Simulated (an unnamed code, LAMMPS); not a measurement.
# Amorphous SiO0.5 (79 atoms): a short ab initio trajectory, part 2 of 3

How do the atoms of amorphous SiO0.5 (79 atoms) move, and what local order do they keep?

unnamed code; Kohn-Sham DFT, r2SCAN, PAW (set soft_2), plane waves.

The cell: 53 Si and 26 O. The quench rate of 50 K/ps far exceeds what a furnace or splat quench reaches. The starting topology of bonds comes from the classical model. The Brillouin zone is sampled at Γ only, in a cell whose shortest periodic width is 11 Å.

So far. Step 3 (Single point at the start): The r.m.s. force component of 1.5 eV/Å sets the starting point.

## (4) Dynamics started at 300 K

A Nosé–Hoover thermostat steers the temperature while disturbing the dynamics little. The time step is 1.0 fs.

Contents of input.yaml:

```yaml
crystal:
  lattice:
    - [11.195, 0.0, 0.0]
    - [0.0, 11.195, 0.0]
    - [0.0, 0.0, 11.195]
  atoms:
    [... the 79 atom lines of step 3 ...]
kpoints:
  mp_grid: { grid: [1, 1, 1] }
hamiltonian:
  xc: r2scan
scf:
  occupations: { method: gaussian, width: 0.05 }
output:
  forces: true
md:
  timestep: 1.0
  n_steps: 70
  ensemble: nvt_nose_hoover
  temperature: 300
  initial_velocities: maxwell_boltzmann
  seed: 6190
```

The run is started by

```bash
> dft run input.yaml --threads 4 --pin off --max-ram 8192MiB --backend cpu --events-out ev --progress --plain --runs-dir out
```

Log:

```text
Warning: md: disabling space-group detection — thermal motion breaks the input geometry's symmetry, so no spatial operation reduces the k-mesh or symmetrises the density; time reversal is kept, so that k and −k are solved as one point where they differ and the mesh holds both, and exact exchange and, on two spinor components, a DFT+U term hold to it where the run has them: [...]
[...]
Crystal: 79 atoms, lattice volume = 1403.047 Å³
Basis set: ecut = 500 eV, 35585 PW (Γ), exchange–correlation on 360×360×360 points (64 copies of the dense FFT grid, shifted against one another)
Bands: 263, of which v1, the nominal top of the filled ones, is band 184 counted from 1 (183 counted from 0)
Symmetry: 1 space group operations
k-points: 1
[...]
SCF iter   1: F=—  HF=-48627.200155 eV  |F-HF|=—  |Δ(HF+E_count)|=         —  Δρ=1.02e-2  dr2=3.73e0  dr2_τ=3.34e0  ethr=1.77e-3  ⟨swp⟩=8.0  Hψ=1380  notcnv=0  defer=41
[...]
SCF iter  13: F=-48628.393726 eV  HF=-48628.393726 eV  |F-HF|=4.89e-8  |Δ(HF+E_count)|=   3.81e-9  Δρ=1.57e-6  dr2=7.65e-8  dr2_τ=1.03e-9  ethr=2.15e-11  ⟨swp⟩=4.0  Hψ=795  notcnv=0
SCF 1 converged in 13 iterations: F = -48628.393726 eV  dr2 = 7.65e-8
[...]
md step     0: t =     0.00 fs  T =   300.0 K  F+E_penalty+E_count = -48628.39372591 eV  E_kin = 3.024684 eV  conserved = -48625.36904194 eV  (13 SCF iters)
[... from here on, the SCF cycles and remarks between the steps are left out ...]
md step     1: t =     1.00 fs  T =   320.8 K  F+E_penalty+E_count = -48628.60420127 eV  E_kin = 3.234393 eV  conserved = -48625.36980314 eV  (9 SCF iters)
md step     2: t =     2.00 fs  T =   358.1 K  F+E_penalty+E_count = -48628.98109800 eV  E_kin = 3.610085 eV  conserved = -48625.37094763 eV  (9 SCF iters)
md step     3: t =     3.00 fs  T =   410.0 K  F+E_penalty+E_count = -48629.50616442 eV  E_kin = 4.133454 eV  conserved = -48625.37242176 eV  (10 SCF iters)
md step     4: t =     4.00 fs  T =   474.2 K  F+E_penalty+E_count = -48630.15594046 eV  E_kin = 4.780908 eV  conserved = -48625.37415096 eV  (10 SCF iters)
md step     5: t =     5.00 fs  T =   548.0 K  F+E_penalty+E_count = -48630.90299648 eV  E_kin = 5.524783 eV  conserved = -48625.37603905 eV  (6 SCF iters)
md step     6: t =     6.00 fs  T =   628.3 K  F+E_penalty+E_count = -48631.71750135 eV  E_kin = 6.334878 eV  conserved = -48625.37797274 eV  (5 SCF iters)
md step     7: t =     7.00 fs  T =   712.2 K  F+E_penalty+E_count = -48632.56902734 eV  E_kin = 7.180233 eV  conserved = -48625.37983410 eV  (4 SCF iters)
md step     8: t =     8.00 fs  T =   796.5 K  F+E_penalty+E_count = -48633.42841546 eV  E_kin = 8.030995 eV  conserved = -48625.38151330 eV  (5 SCF iters)
md step     9: t =     9.00 fs  T =   878.8 K  F+E_penalty+E_count = -48634.26946966 eV  E_kin = 8.860124 eV  conserved = -48625.38292215 eV  (5 SCF iters)
md step    10: t =    10.00 fs  T =   956.6 K  F+E_penalty+E_count = -48635.07026600 eV  E_kin = 9.644731 eV  conserved = -48625.38401383 eV  (11 SCF iters)
md step    11: t =    11.00 fs  T =  1028.2 K  F+E_penalty+E_count = -48635.81390210 eV  E_kin = 10.366882 eV  conserved = -48625.38478600 eV  (5 SCF iters)
md step    12: t =    12.00 fs  T =  1092.4 K  F+E_penalty+E_count = -48636.48857809 eV  E_kin = 11.013745 eV  conserved = -48625.38527636 eV  (5 SCF iters)
md step    13: t =    13.00 fs  T =  1148.3 K  F+E_penalty+E_count = -48637.08701631 eV  E_kin = 11.577073 eV  conserved = -48625.38555593 eV  (5 SCF iters)
md step    14: t =    14.00 fs  T =  1195.4 K  F+E_penalty+E_count = -48637.60538588 eV  E_kin = 12.052201 eV  conserved = -48625.38570677 eV  (5 SCF iters)
md step    15: t =    15.00 fs  T =  1233.5 K  F+E_penalty+E_count = -48638.04205027 eV  E_kin = 12.436868 eV  conserved = -48625.38579797 eV  (4 SCF iters)
md step    16: t =    16.00 fs  T =  1262.6 K  F+E_penalty+E_count = -48638.39649698 eV  E_kin = 12.730191 eV  conserved = -48625.38587032 eV  (5 SCF iters)
md step    17: t =    17.00 fs  T =  1282.7 K  F+E_penalty+E_count = -48638.66870028 eV  E_kin = 12.932075 eV  conserved = -48625.38593103 eV  (4 SCF iters)
md step    18: t =    18.00 fs  T =  1293.7 K  F+E_penalty+E_count = -48638.85901516 eV  E_kin = 13.043127 eV  conserved = -48625.38595213 eV  (5 SCF iters)
md step    19: t =    19.00 fs  T =  1295.8 K  F+E_penalty+E_count = -48638.96856378 eV  E_kin = 13.065047 eV  conserved = -48625.38588446 eV  (4 SCF iters)
md step    20: t =    20.00 fs  T =  1289.5 K  F+E_penalty+E_count = -48638.99993656 eV  E_kin = 13.001301 eV  conserved = -48625.38568045 eV  (9 SCF iters)
md step    21: t =    21.00 fs  T =  1275.3 K  F+E_penalty+E_count = -48638.95794309 eV  E_kin = 12.857839 eV  conserved = -48625.38530370 eV  (5 SCF iters)
md step    22: t =    22.00 fs  T =  1254.0 K  F+E_penalty+E_count = -48638.85016854 eV  E_kin = 12.643589 eV  conserved = -48625.38473916 eV  (4 SCF iters)
md step    23: t =    23.00 fs  T =  1227.0 K  F+E_penalty+E_count = -48638.68720736 eV  E_kin = 12.370611 eV  conserved = -48625.38399187 eV  (4 SCF iters)
[...]
md step    63: t =    63.00 fs  T =  1252.7 K  F+E_penalty+E_count = -48643.45588653 eV  E_kin = 12.629573 eV  conserved = -48625.38960814 eV  (4 SCF iters)
md step    64: t =    64.00 fs  T =  1223.1 K  F+E_penalty+E_count = -48643.29679469 eV  E_kin = 12.331697 eV  conserved = -48625.38908307 eV  (4 SCF iters)
md step    65: t =    65.00 fs  T =  1189.9 K  F+E_penalty+E_count = -48643.09791069 eV  E_kin = 11.997111 eV  conserved = -48625.38813358 eV  (4 SCF iters)
md step    66: t =    66.00 fs  T =  1155.1 K  F+E_penalty+E_count = -48642.87912418 eV  E_kin = 11.646351 eV  conserved = -48625.38676405 eV  (4 SCF iters)
md step    67: t =    67.00 fs  T =  1121.4 K  F+E_penalty+E_count = -48642.66655169 eV  E_kin = 11.305811 eV  conserved = -48625.38504731 eV  (4 SCF iters)
md step    68: t =    68.00 fs  T =  1091.6 K  F+E_penalty+E_count = -48642.49097637 eV  E_kin = 11.006030 eV  conserved = -48625.38320238 eV  (4 SCF iters)
md step    69: t =    69.00 fs  T =  1069.0 K  F+E_penalty+E_count = -48642.38411243 eV  E_kin = 10.777874 eV  conserved = -48625.38163131 eV  (4 SCF iters)
md step    70: t =    70.00 fs  T =  1056.0 K  F+E_penalty+E_count = -48642.37234838 eV  E_kin = 10.646393 eV  conserved = -48625.38083051 eV  (11 SCF iters)
NSCF: frozen V_eff on 1 k-points
the band table was solved once a step of the walk had ended and its energy, with any forces and stress, was formed, with the checks that follow a solve (731 applications of the Hamiltonian). They found nothing against the state; the energy, forces and stress were not computed again (output.eigenvalues in the input reference)
[...]
SCF iter   2: F=-48642.372348 eV  HF=-48642.372348 eV  |F-HF|=1.52e-8  |Δ(HF+E_count)|=   6.05e-9  Δρ=1.12e-6  dr2=1.92e-8  dr2_τ=1.36e-9  ethr=5.59e-12  ⟨swp⟩=11.0  Hψ=1286  notcnv=0
SCF 72 converged in 2 iterations: F = -48642.372348 eV  dr2 = 1.92e-8
[...]
SCF converged after 2 iterations
Free energy (F): -48642.372348 eV
[...]
Internal energy: -48642.350713 eV  (E = F + TS)
E sigma→0 (E₀):  -48642.361531 eV
Entropy (-TS):   -0.021635 eV (-0.274 meV/atom)
Fermi energy:    5.818571 eV
[...]
--- Forces (eV/Å), atoms counted from 1 ---
  atom   1  Si    -4.08498814    -0.58381459     1.51931867
  atom   2  Si     0.67985247     0.64659134    -1.09974528
  atom   3  Si     0.01706293     1.56130306     0.96565625
  atom   4  Si     1.00973543     1.90685535     0.27141939
  atom   5  Si    -0.37103469    -0.75567269    -0.72184358
  atom   6  Si    -1.28537280     2.80854214    -1.76440958
  atom   7  Si    -0.21362569     0.46984636     0.41206222
  atom   8  Si    -0.17330593     2.46515388     0.88198247
  atom   9  Si     0.30791147    -1.31810555     0.71089469
  atom  10  Si    -0.74129631    -0.10110721     0.61556114
  atom  11  Si    -0.33291167    -0.27099138     0.26432254
  atom  12  Si    -1.26183184    -3.33030243     0.53736367
  atom  13  Si    -0.96243874     0.32066022    -1.14975779
  atom  14  Si    -1.48512978    -1.39529672    -0.36453047
[...]
atom  78  O      2.13611078     0.13162404     0.09105024
  atom  79  O     -0.66394653     0.48236889    -0.29298378
  max |Σ_I F_I| component: 2.86e-5 eV/Å
--- Band table (eV) ---
[...]
--- MD trajectory: 70 steps, t = 0.0 → 70.0 fs ---
  final state: T = 1056.0 K   F+E_penalty+E_count = -48642.37234838 eV   E_kin = 10.646393 eV
  conserved energy: peak-to-peak 2.067e-2 eV (2.616e-4 eV/atom) over 70.0 fs
```

Run time: 24 min. Hardware: 4 threads of Arm Neoverse V2, shared host; peak memory 4.1 GiB; 1.6 h of CPU time.

The program notes that it switched symmetry off.

Rows from the run:

```
time (fs)  T (K)  potential (meV/atom)  conserved (meV/atom)
      0.0    300                   0.0                  0.00
      5.0    548                 -31.8                 -0.09
      9.0    879                 -74.4                 -0.18
     14.0   1195                -116.6                 -0.21
     19.0   1296                -133.9                 -0.21
     23.0   1227                -130.3                 -0.19
     28.0   1064                -116.5                 -0.12
     33.0   1018                -117.1                 -0.12
     37.0   1089                -131.0                 -0.16
     42.0   1195                -150.5                 -0.18
     47.0   1280                -167.9                 -0.20
     51.0   1312                -177.7                 -0.20
     56.0   1319                -186.8                 -0.20
     61.0   1296                -192.6                 -0.26
     65.0   1190                -186.1                 -0.24
     70.0   1056                -176.9                 -0.15
```

Mean square displacement from the first frame to the last: Si 0.22 Å², O 0.23 Å².

Table of mean square displacement by time lag:

```
time lag (fs)   O (Å²)  Si (Å²)
          1.0   1.5e-4   1.0e-4
          2.0   5.9e-4   4.2e-4
          3.0  0.00132   9.4e-4
          5.0  0.00365  0.00264
          6.0  0.00524  0.00380
          8.0  0.00919  0.00677
          9.0   0.0115  0.00856
         10.0   0.0141   0.0105
         12.0   0.0198   0.0151
         13.0   0.0228   0.0176
         15.0   0.0294   0.0232
         16.0   0.0329   0.0262
         18.0   0.0400   0.0326
         19.0   0.0437   0.0360
         20.0   0.0474   0.0394
         22.0   0.0548   0.0466
         23.0   0.0586   0.0503
         25.0   0.0660   0.0578
         26.0   0.0697   0.0615
         27.0   0.0734   0.0654
         29.0   0.0807   0.0730
         30.0   0.0843   0.0768
         32.0   0.0914   0.0844
         33.0   0.0949   0.0881
         35.0    0.102   0.0955
```

Over the second half of 70 fs the temperature averages 1222 K with swings of 92 K r.m.s. The conserved energy stays within 0.26 meV/atom, peak to peak. From first frame to last O has the largest mean square displacement, 0.23 Å² at the end; the farthest move is 1.58 Å. The mean temperature of 1222 K lies well off the 300 K of the input, so the thermostat hasn't yet brought the run to equilibrium. The run spans 0.07 ps, too short for its means to be equilibrium values.

## (5) Structure statistics late in the run

The g(r) is a mean over the second half.

Density 2.25 g/cm³, 17.76 Å³ an atom.

Mean of 13 frames. Pair distribution functions g(r), in bins of 0.2 Å:

```
r (Å)  total  Si-Si  Si-O   O-O
 1.40   0.01   0.00  0.03  0.00
 1.60   1.87   0.00  4.22  0.00
 1.80   1.14   0.00  2.57  0.00
 2.00   0.37   0.00  0.84  0.00
 2.20   0.67   1.10  0.40  0.02
 2.40   1.52   3.06  0.17  0.71
 2.60   0.71   0.66  0.12  3.33
 2.80   0.51   0.36  0.25  2.18
 3.00   0.77   0.80  0.60  1.34
 3.20   1.17   0.99  1.39  1.05
 3.40   1.11   0.78  1.51  0.88
 3.60   1.04   0.94  1.14  1.15
 3.80   1.03   1.06  1.05  0.84
 4.00   1.08   1.12  1.05  1.02
 4.20   1.08   1.19  1.00  0.97
 4.40   1.09   1.11  1.10  0.97
 4.60   1.03   1.07  0.99  0.97
 4.80   0.99   0.99  0.98  1.03
 5.00   1.00   0.90  1.11  0.94
 5.20   1.01   1.02  1.00  1.00
 5.40   0.97   0.90  1.02  1.05
```

(Part 2 of 3 ends here.)

[Logs are printed without paths, hosts, clocks, repeated set-up lines and the standing remarks that a program may print on its own settings, such as how far it seeks lower states.]

[Hosts, paths, dates, database ids (printed as entryN), source tags and the programs' standing remarks are cut or masked in the printed files.]
